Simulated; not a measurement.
# AlN/LiF: band offsets and transmission through a thin layer, part 2 of 5

Aim: the band alignment of AlN/LiF and what a thin layer of the second crystal passes. The lead is AlN rock salt(001) and the layer set into it LiF rock salt(001), on a common net of side 2.878 Å (+0.0 % and +0.0 % against typed lattice constants near PBE's). Layer spacings come from each crystal relaxed along the normal on that net, and the joins take the mean spacing. The first steps treat the bulk crystals alone. r2SCAN has lattice constants of its own, so the true strain differs.

r2SCAN DFT, plane waves, PAW files (the session's first sound run).

So far. Step 3 (Band edges, crystal AlN rock salt(001)): The searched edges give 5.30 eV, as on the mesh.

The structure was built from a prototype and need not be the compound's stable phase.

## Step 4: Relaxing along the normal, crystal LiF rock salt(001)

System of this step: LiF. The structure is cubic, space group Fm-3m (No. 225). Conventional cell: a = 4.070 Å, b = 4.070 Å, c = 4.070 Å, α = 90.00°, β = 90.00°, γ = 90.00°. Nearest to F lie 6 Li at 2.03 to 2.04 Å. Nearest to Li lie 6 F at 2.03 to 2.04 Å. Farther neighbours and most contacts between anions are not listed.

The crystal is held to the common net and relaxed along the normal.

Contents of input.yaml:

```yaml
crystal:
  lattice:
    - [2.878, 0.0, 0.0]
    - [0.0, 2.878, 0.0]
    - [0.0, 0.0, 4.0699253572]
  atoms:
    - { symbol: F, position: [0.0, 0.0, 0.0] }
    - { symbol: Li, position: [0.5, 0.5, 0.0] }
    - { symbol: F, position: [0.5, 0.5, 0.5] }
    - { symbol: Li, position: [0.0, 0.0, 0.5] }
kpoints:
  mp_grid: { grid: [8, 8, 6] }
scf:
  occupations: { method: fixed }
  max_iter: 120
hamiltonian:
  xc: r2scan
output: {}
relax:
  f_tol: 0.01
  max_steps: 40
  cell: { fix: [a, b, angles] }
```

The run is started by

```
$ dft run input.yaml --threads 4 --pin off --max-ram 10240MiB --backend cpu --events-out ev --progress --plain --runs-dir out
```

Numbers of over 12 decimals in the logs are rounded to 6 here.

The log of the run:

```text
[...]
Crystal: 4 atoms, lattice volume = 33.711 Å³
Basis set: ecut = 500 eV, 855 PW (Γ), exchange–correlation on 96×96×120 points (64 copies of the dense FFT grid, shifted against one another)
Bands: 14, of which v1, the nominal top of the filled ones, is band 10 counted from 1 (9 counted from 0)
Symmetry: 32 space group operations
[...]
k-points: 60 of 384
[...]
SCF iter   1: F=—  HF=-2036.553525 eV  |F-HF|=—  |Δ(HF+E_count)|=         —  Δρ=7.72e-3  dr2=1.82e-2  dr2_τ=6.32e-2  ethr=1.77e-3  ⟨swp⟩=4.0  Hψ=3844  notcnv=0  defer=94
[...]
SCF iter   6: F=-2036.637788 eV  HF=-2036.637788 eV  |F-HF|=2.37e-8  |Δ(HF+E_count)|=   1.57e-7  Δρ=1.14e-5  dr2=1.13e-8  dr2_τ=4.43e-9  ethr=5.00e-10  ⟨swp⟩=3.4  Hψ=2347  notcnv=0
SCF 1 converged in 6 iterations: F = -2036.637788 eV  dr2 = 1.13e-8
[...]
relax step   1: F+E_penalty+E_count = -2036.63778759 eV  Δ(F+E_penalty+E_count) = +0.000e0 eV  max|allowed force component| = 4.329e-29 eV/Å  Δτ_max = 0.0000 Å  P = -4.057 GPa  Ω = 33.711 Å³  fix = [a, b, alpha, beta, gamma]  reactions: a -4.058, b -4.058 GPa  (6 SCF iters, dr2 threshold 1.00e-7 eV, accepted)
Crystal: 4 atoms, lattice volume = 33.489 Å³
[...]
SCF iter   4: F=-2036.643094 eV  HF=-2036.643094 eV  |F-HF|=7.41e-8  |Δ(HF+E_count)|=   1.66e-8  Δρ=2.47e-5  dr2=5.48e-8  dr2_τ=1.56e-8  ethr=2.00e-9  ⟨swp⟩=2.6  Hψ=2857  notcnv=0
SCF 2 converged in 4 iterations: F = -2036.643094 eV  dr2 = 5.48e-8
relax step   2: F+E_penalty+E_count = -2036.64309423 eV  Δ(F+E_penalty+E_count) = -5.307e-3 eV  max|allowed force component| = 8.160e-30 eV/Å  Δτ_max = 0.0000 Å  P = -3.658 GPa  Ω = 33.489 Å³  energy of the carried Pulay correction = +1.593e-4 eV  fix = [a, b, alpha, beta, gamma]  reactions: a -3.802, b -3.802 GPa  (4 SCF iters, dr2 threshold 4.00e-7 eV, accepted)
Crystal: 4 atoms, lattice volume = 32.401 Å³
Basis set: ecut = 500 eV, 839 PW (Γ), exchange–correlation on 96×96×120 points (64 copies of the dense FFT grid, shifted against one another)
[...]
SCF iter   5: F=-2036.652911 eV  HF=-2036.652911 eV  |F-HF|=8.45e-8  |Δ(HF+E_count)|=   1.48e-6  Δρ=3.37e-5  dr2=8.73e-8  dr2_τ=2.51e-8  ethr=2.00e-9  ⟨swp⟩=4.0  Hψ=2691  notcnv=0
SCF 3 converged in 5 iterations: F = -2036.652911 eV  dr2 = 8.73e-8
relax step   3: F+E_penalty+E_count = -2036.65291135 eV  Δ(F+E_penalty+E_count) = -9.817e-3 eV  max|allowed force component| = 8.998e-31 eV/Å  Δτ_max = 0.0000 Å  P = -1.272 GPa  Ω = 32.401 Å³  energy of the carried Pulay correction = +9.663e-4 eV  fix = [a, b, alpha, beta, gamma]  reactions: a -2.421, b -2.421 GPa  (5 SCF iters, dr2 threshold 4.00e-7 eV, accepted)
[...]
relax step   4: F+E_penalty+E_count = -2036.65342941 eV  Δ(F+E_penalty+E_count) = -5.181e-4 eV  max|allowed force component| = 1.972e-30 eV/Å  Δτ_max = 0.0000 Å  P = -1.799 GPa  Ω = 32.613 Å³  energy of the carried Pulay correction = +8.059e-4 eV  fix = [a, b, alpha, beta, gamma]  reactions: a -2.707, b -2.707 GPa  (4 SCF iters, dr2 threshold 4.00e-7 eV, accepted)
[...]
relax step   5: F+E_penalty+E_count = -2036.65244210 eV  Δ(F+E_penalty+E_count) = +9.873e-4 eV  max|allowed force component| = 1.060e-29 eV/Å  Δτ_max = 0.0000 Å  P = -1.771 GPa  Ω = 32.613 Å³  fix = [a, b, alpha, beta, gamma]  reactions: a -2.689, b -2.689 GPa  stress off target by 6.55e-2 GPa on what of the cell is left free  SCF on the basis re-selected at this cell (its energy is not comparable with the rows above)  (6 SCF iters)
[...]
relax step   6: F+E_penalty+E_count = -2036.65243465 eV  Δ(F+E_penalty+E_count) = +7.456e-6 eV  max|allowed force component| = 8.258e-31 eV/Å  Δτ_max = 0.0000 Å  P = -1.803 GPa  Ω = 32.627 Å³  energy of the carried Pulay correction = -1.040e-5 eV  fix = [a, b, alpha, beta, gamma]  reactions: a -2.706, b -2.706 GPa  (3 SCF iters, dr2 threshold 1.07e-8 eV, accepted)
[...]
SCF iter   5: F=-2036.652441 eV  HF=-2036.652441 eV  |F-HF|=1.59e-12  |Δ(HF+E_count)|=  5.87e-11  Δρ=1.11e-7  dr2=1.99e-12  dr2_τ=4.23e-13  ethr=1.00e-12  ⟨swp⟩=3.0  Hψ=2280  notcnv=0
SCF 7 converged in 5 iterations: F = -2036.652441 eV  dr2 = 1.99e-12
relax step   7: F+E_penalty+E_count = -2036.65244140 eV  Δ(F+E_penalty+E_count) = -6.757e-6 eV  max|allowed force component| = 2.715e-30 eV/Å  Δτ_max = 0.0000 Å  P = -1.804 GPa  Ω = 32.627 Å³  fix = [a, b, alpha, beta, gamma]  reactions: a -2.707, b -2.707 GPa  stress off target by 2.48e-3 GPa on what of the cell is left free  SCF on the basis re-selected at this cell (its energy is not comparable with the rows above)  (5 SCF iters)
basis re-selected at this cell: Δ(F+E_penalty+E_count) = -6.757e-6 eV, ΔP = -0.001 GPa vs the last step (what re-selecting the basis moved, of the pressure what is left beyond the Pulay correction that the steps carried, after the strain that the cell walked since its last selection, with what the two solves' SCF thresholds leave and, on support functions, any second-order correction that the steps lacked; it is no m [...]
SCF converged after 5 iterations
Free energy (F): -2036.652441 eV
[...]
Internal energy: -2036.652441 eV  (E = F + TS)
E sigma→0 (E₀):  -2036.652441 eV
Fermi energy:    0.403761 eV
[...]
--- Stress (GPa, compression-positive) ---
       -2.707031      -0.000000      -0.000000
       -0.000000      -2.707031      -0.000000
       -0.000000      -0.000000       0.002483
  P = ⅓ Tr σ = -1.8039 GPa (-18.039 kbar)
--- Relaxed structure (5 steps of the walk, 5 accepted, 2 SCFs on fresh bases) ---
[...]
cell:  # Å, volume = 32.6267 Å³
    - [2.878, 0, 0]
    - [0, 2.878, 0]
    - [0, 0, 3.939046]
  atoms:
    - { symbol: F, position: [0, 0, 0] }
    - { symbol: Li, position: [0.5, 0.5, 0] }
    - { symbol: F, position: [0.5, 0.5, 0.5] }
    - { symbol: Li, position: [0, 0, 0.5] }
```

It took 5.8 s on 4 threads of Arm Neoverse V2, shared host; peak memory 0.4 GiB.

Relaxation path:

```tsv
step	energy less that of the first step (eV)	largest force component (eV/Å)	pressure (GPa)	volume (Å³)
1	0.0000	0.0000	-4.06	33.71
2	-0.0053	0.0000	-3.66	33.49
3	-0.0151	0.0000	-1.27	32.40
4	-0.0156	0.0000	-1.80	32.61
5*	-0.0147	0.0000	-1.77	32.61
6	-0.0146	0.0000	-1.80	32.63
7*	-0.0147	0.0000	-1.80	32.63
```

Relaxation steps marked * repeat the geometry before them on a plane-wave basis chosen anew for their cell, so energy and pressure can jump there.

The run keeps the 32 symmetry operations that it works with, so distortions that break them were not tested.

```tsv
cell as run	before	after	change
a (Å)	2.878	2.878	+0.0 %
b (Å)	2.878	2.878	+0.0 %
c (Å)	4.070	3.939	-3.2 %
volume (Å³/atom)	8.43	8.16	-3.2 %
```

The relaxed structure:

```xyz
4
Lattice="2.8780 0.0000 0.0000 0.0000 2.8780 0.0000 0.0000 0.0000 3.9390" Properties=species:S:1:pos:R:3 pbc="T T T"
F     0.0000    0.0000    0.0000
Li    1.4390    1.4390    0.0000
F     1.4390    1.4390    1.9695
Li    0.0000    0.0000    1.9695
```

This step gave:

| Property | Result |
| --- | --- |
| free energy | -2036.6524 eV |
| Fermi energy | 0.4038 eV |
| pressure | -1.804 GPa |

The cell shrank by 3.2 % in volume.

## Step 5: Band edges, crystal LiF rock salt(001)

The band edges of the next crystal.

input.yaml: that of step 4 with these lines changed.

```diff
@@ -4,3 +4,3 @@
     - [0.0, 2.878, 0.0]
-    - [0.0, 0.0, 4.0699253572]
+    - [0.0, 0.0, 3.9390458947]
   atoms:
@@ -12,2 +12,3 @@
   mp_grid: { grid: [8, 8, 6] }
+  band_path: { path: [VBM, CBM], npoints: 24 }
 scf:
@@ -17,6 +18,7 @@
   xc: r2scan
-output: {}
-relax:
-  f_tol: 0.01
-  max_steps: 40
-  cell: { fix: [a, b, angles] }
+output:
+  eigenvalues: true
+checkpoint:
+  write: LiF.run
+  compress: false
+  write_wavefunctions: false
```

The log of the run:

```text
[...]
Crystal: 4 atoms, lattice volume = 32.627 Å³
Basis set: ecut = 500 eV, 839 PW (Γ), exchange–correlation on 96×96×120 points (64 copies of the dense FFT grid, shifted against one another)
Bands: 14, of which v1, the nominal top of the filled ones, is band 10 counted from 1 (9 counted from 0)
Symmetry: 32 space group operations
[...]
k-points: 60 of 384
[...]
SCF iter   1: F=—  HF=-2036.566962 eV  |F-HF|=—  |Δ(HF+E_count)|=         —  Δρ=7.59e-3  dr2=1.67e-2  dr2_τ=6.60e-2  ethr=1.77e-3  ⟨swp⟩=4.1  Hψ=3860  notcnv=0  defer=91
[...]
SCF iter   6: F=-2036.652441 eV  HF=-2036.652441 eV  |F-HF|=3.39e-8  |Δ(HF+E_count)|=   7.76e-8  Δρ=1.56e-5  dr2=1.96e-8  dr2_τ=7.60e-9  ethr=5.00e-10  ⟨swp⟩=3.1  Hψ=3019  notcnv=0
SCF 1 converged in 6 iterations: F = -2036.652441 eV  dr2 = 1.96e-8
[...]
SCF converged after 6 iterations
Free energy (F): -2036.652441 eV
[...]
Internal energy: -2036.652441 eV  (E = F + TS)
E sigma→0 (E₀):  -2036.652441 eV
Fermi energy:    0.403780 eV
[...]
--- Band table (eV; the first three rows and the last of 60) ---
  k-point 0: bands = [... 6 lower, -0.6892, 0.3211, 0.4038, 0.4038, 10.4461, 16.8458, 17.6264, 19.1826]
  k-point 1: bands = [... 6 lower, -0.6185, 0.1556, 0.3281, 0.3281, 10.7513, 16.0490, 17.8978, 19.7053]
  k-point 2: bands = [... 6 lower, -0.4236, -0.3203, 0.1230, 0.1230, 11.6271, 14.5305, 18.7112, 20.6257]
  k-point 59: bands = [... 6 lower, -1.6308, -1.6308, -0.4685, -0.4685, 16.4733, 16.4733, 16.4733, 16.4733]
```

Wall time 2.1 s (4 threads); peak memory 0.36 GiB; 7.3 s of CPU time.

This step gave:

* gap on the k-mesh: 10.04 eV
* gap on path: 10.04 eV, by band count; negative where bands overlap

Levels at VBM (eV): -3.00, -1.09, -1.09, -0.08, 0.00, 0.00.

The searched edges give 10.0 eV, as on the mesh.

## Step 6: T(E) of the stack, stack AlN 9 / LiF 2, barrier thickness 3.96 Å

This step: r2SCAN DFT, plane waves, PAW files; ballistic transmission by layer matching, the first crystal as both leads.

System of this step: AlN (9) / LiF (2). The cell holds 22 atoms: 9 N, 9 Al, 2 F and 2 Li. Its edges and angles: a = 2.878 Å, b = 2.878 Å, c = 22.092 Å, α = 86.3°, β = 86.3°, γ = 90.0°. Regions: 0: AlN, 18 atoms (9 N and 9 Al); 1: LiF, 4 atoms (2 F and 2 Li). The structure's axis is c.

The layer is set into the first crystal, whose middle serves as both leads. T(E) is solved over a window about the lead's gap, at the wavevectors (0, 0).

Contents of input.yaml:

```yaml
crystal:
  lattice:
    - [2.878, 0.0, 0.0]
    - [0.0, 2.878, 0.0]
    - [1.439, 1.439, 21.9983763076]
  atoms:
    - { symbol: "N", position: [0.0, 0.0, 0.0] }
    - { symbol: Al, position: [0.5, 0.5, 0.0] }
    - { symbol: "N", position: [0.4543922642, 0.4543922642, 0.0912154715] }
    - { symbol: Al, position: [-0.0456077358, -0.0456077358, 0.0912154715] }
    - { symbol: "N", position: [-0.0912154715, -0.0912154715, 0.1824309431] }
    - { symbol: Al, position: [0.4087845285, 0.4087845285, 0.1824309431] }
    - { symbol: "N", position: [0.3631767927, 0.3631767927, 0.2736464146] }
    - { symbol: Al, position: [-0.1368232073, -0.1368232073, 0.2736464146] }
    - { symbol: "N", position: [-0.1824309431, -0.1824309431, 0.3648618862] }
    - { symbol: Al, position: [0.3175690569, 0.3175690569, 0.3648618862] }
    - { symbol: "N", position: [0.2719613211, 0.2719613211, 0.4560773577] }
    - { symbol: Al, position: [-0.2280386789, -0.2280386789, 0.4560773577] }
    - { symbol: "N", position: [-0.2736464146, -0.2736464146, 0.5472928293] }
    - { symbol: Al, position: [0.2263535854, 0.2263535854, 0.5472928293] }
    - { symbol: "N", position: [0.1807458496, 0.1807458496, 0.6385083008] }
    - { symbol: Al, position: [-0.3192541504, -0.3192541504, 0.6385083008] }
    - { symbol: "N", position: [-0.3648618862, -0.3648618862, 0.7297237724] }
    - { symbol: Al, position: [0.1351381138, 0.1351381138, 0.7297237724] }
    - { symbol: F, position: [0.0899516514, 0.0899516514, 0.8200966971] }
    - { symbol: Li, position: [-0.4100483486, -0.4100483486, 0.8200966971] }
    - { symbol: F, position: [-0.4548135376, -0.4548135376, 0.9096270752] }
    - { symbol: Li, position: [0.0451864624, 0.0451864624, 0.9096270752] }
kpoints:
  mp_grid: { grid: [8, 8, 1] }
scf:
  occupations: { method: fixed }
  max_iter: 120
hamiltonian:
  xc: r2scan
output:
  eigenvalues: true
  transmission:
    leads: [[8, 10]]
    kpoints: [[0.0, 0.0]]
    e_range: [-1.5, 7.3]
    de: 0.11
  write_potential: true
  write_density: true
  volumetric_format: npy
```

The log of the run:

```text
Warning: crystal.symmetry: narrowed to the stabiliser of the k-point mesh — unitary ops 16 → 4; excluded 12 operations that carry a point of the 8×8×1 mesh (shift [0, 0, 0]) off the mesh (the run samples exactly the mesh kpoints.mp_grid names, as under crystal.symmetry.detect: false, and its converged state has the mesh's symmetry, not the crystal's; ε∞, the Born charges and the force constants of a linear response (`dielectric:` by the response, `phonons.method: dfpt`) are averaged over those of the crystal's operations that the state keeps within a tolerance, where `mesh_tensors`, `unaveraged_element` or `gamma_mean_max_change_ev_ang2` stands beside them; [rest of the remark cut]
[...]
Crystal: 22 atoms, lattice volume = 182.210 Å³
Basis set: ecut = 500 eV, 4653 PW (Γ), exchange–correlation on 96×96×648 points (64 copies of the dense FFT grid, shifted against one another)
Bands: 68, of which v1, the nominal top of the filled ones, is band 46 counted from 1 (45 counted from 0)
Symmetry: 4 space group operations
k-points: 21 of 64
[...]
SCF iter   1: F=—  HF=-10387.842227 eV  |F-HF|=—  |Δ(HF+E_count)|=         —  Δρ=7.64e-3  dr2=1.33e-1  dr2_τ=1.50e0  ethr=1.77e-3  ⟨swp⟩=6.2  Hψ=5650  notcnv=0  defer=397
[...]
SCF iter   8: F=-10389.081775 eV  HF=-10389.081775 eV  |F-HF|=1.96e-9  |Δ(HF+E_count)|=   7.56e-8  Δρ=3.53e-6  dr2=1.53e-8  dr2_τ=2.59e-9  ethr=1.09e-10  ⟨swp⟩=22.6  Hψ=11332  notcnv=0
SCF 1 converged in 8 iterations: F = -10389.081775 eV  dr2 = 1.53e-8
[...]
transmission: 3 of 30 steps passed
transmission: 11 of 30 steps passed
[...]
transmission: 30 of 30 steps passed
SCF converged after 8 iterations
Free energy (F): -10389.081775 eV
[...]
Internal energy: -10389.081775 eV  (E = F + TS)
E sigma→0 (E₀):  -10389.081775 eV
Fermi energy:    10.132918 eV
[...]
--- Band table (eV; the first three rows and the last of 21) ---
  k-point 0: bands = [... 42 lower, 9.8721, 9.8739, 10.1329, 10.1329, 14.9799, 15.7098, 16.0752, 16.2105, ... 18 higher]
  k-point 1: bands = [... 42 lower, 9.8069, 9.8455, 9.8771, 10.0814, 15.2664, 16.1189, 16.4563, 16.8990, ... 18 higher]
  k-point 2: bands = [... 42 lower, 9.4320, 9.4709, 9.7315, 9.8974, 15.6029, 16.8857, 17.0047, 17.3509, ... 18 higher]
  k-point 20: bands = [... 42 lower, 7.2481, 7.2529, 7.8124, 7.8281, 15.4638, 15.6162, 15.9618, 16.4506, ... 18 higher]
--- Transmission ---
  basis      : 89 plane waves across, 30 finite elements along
  points     : 1, as listed
  energies   : 81 from -1.500000 to 7.300000 eV about the Fermi level, 0.110000 eV apart; the leads are filled to 2.423479 eV, and channels, transmission and decay are at 2.460000 eV
  crystal 0  : N1Al1, at the sites [8, 10], period 2.0066 Å, over 18.06 Å; its Hamiltonian steps by up to 0.1 meV
    offset         : up to 0.0000 Å between an atom of the period and one for which it stands
    channels       : 0.000000e0 a spin
    conductance    : none, the energies end too early or step too widely for 300 K: set another output.transmission.e_range or a lower de, or, where they end at an eighth of basis.ecutwfc, a higher one
    slowest decay  : 0.3655 /Å at (0.0000, 0.0000)
  junction   : crystal 0 to crystal 0, 8.33 to 28.32 Å
    transmission   : 0.000000e0 a spin
[...]
```

Wall time 14 s (4 threads); peak memory 1.1 GiB.

Numbers from this step:

| Item | Value |
| --- | --- |
| free energy | -10389.0818 eV |
| Fermi energy | 10.13 eV |
| gap on the k-mesh | 4.847 eV |
| potential step in the lower lead | 0.1 meV |
| slowest decay in the lead, at its filling level | 0.3655 Å⁻¹ |

One spin. Transmission, mean over the listed wavevectors against energy, zero at the highest filled level on the SCF mesh:

```tsv
energy (eV)	transmission, mean over the listed wavevectors
-1.500	0.00329
-0.950	0.00271
-0.510	0.00175
0.040	4.0e-6
0.480	0
1.030	0
1.470	0
2.020	0
2.460	0
3.010	0
3.450	0
4.000	0
4.550	0
4.990	0
5.540	0.00786
5.980	0.242
6.200	0.824
6.530	0.480
6.970	0.936
```

Lower lead, k parallel (0, 0); values up to 1.5 1/Å, a degenerate pair printed once or twice; energies at which all values exceed this have no row. Table of Im kz of the slowest decaying states by energy, zero at the highest filled level on the SCF mesh:

```tsv
energy (eV)	decay 1 (Å⁻¹)	decay 2 (Å⁻¹)	decay 3 (Å⁻¹)	decay 4 (Å⁻¹)
-1.500	0.939	1.40	-	-
-0.950	0.903	1.35	-	-
-0.510	0.873	1.30	-	-
0.040	0.0705	0.834	1.25	-
0.480	0.202	0.287	0.801	1.20
1.030	0.278	0.423	0.758	1.14
1.470	0.317	0.492	0.721	1.09
2.020	0.350	0.554	0.672	1.02
2.460	0.366	0.591	0.629	0.963
3.010	0.375	0.571	0.625	0.885
3.450	0.375	0.518	0.646	0.818
4.000	0.365	0.441	0.664	0.724
4.550	0.343	0.346	0.617	0.676
4.990	0.241	0.316	0.514	0.682
5.540	0.263	0.345	0.685	-
5.980	0.0492	0.196	0.684	-
6.530	0.678	-	-	-
6.970	0.671	-	-	-
```

At the listed wavevectors the lead's channels close after +0.04 eV and open again at +5.43 eV (grid energies). At +5.63 eV, 0.2 eV over the upper of these grid energies, the mean transmission is 0.016, and at -0.16 eV it is 6.0e-4. In the worse lead the potential repeats within 0.1 meV, which the program lets pass.

(Continued in part 3 of 5.)

[Logs are printed without paths, hosts, clocks, repeated set-up lines and the standing remarks that a program may print on its own settings, such as how far it seeks lower states.]

[Hosts, paths, dates, database ids (printed as entryN), source tags and the programs' standing remarks are cut or masked in the printed files.]
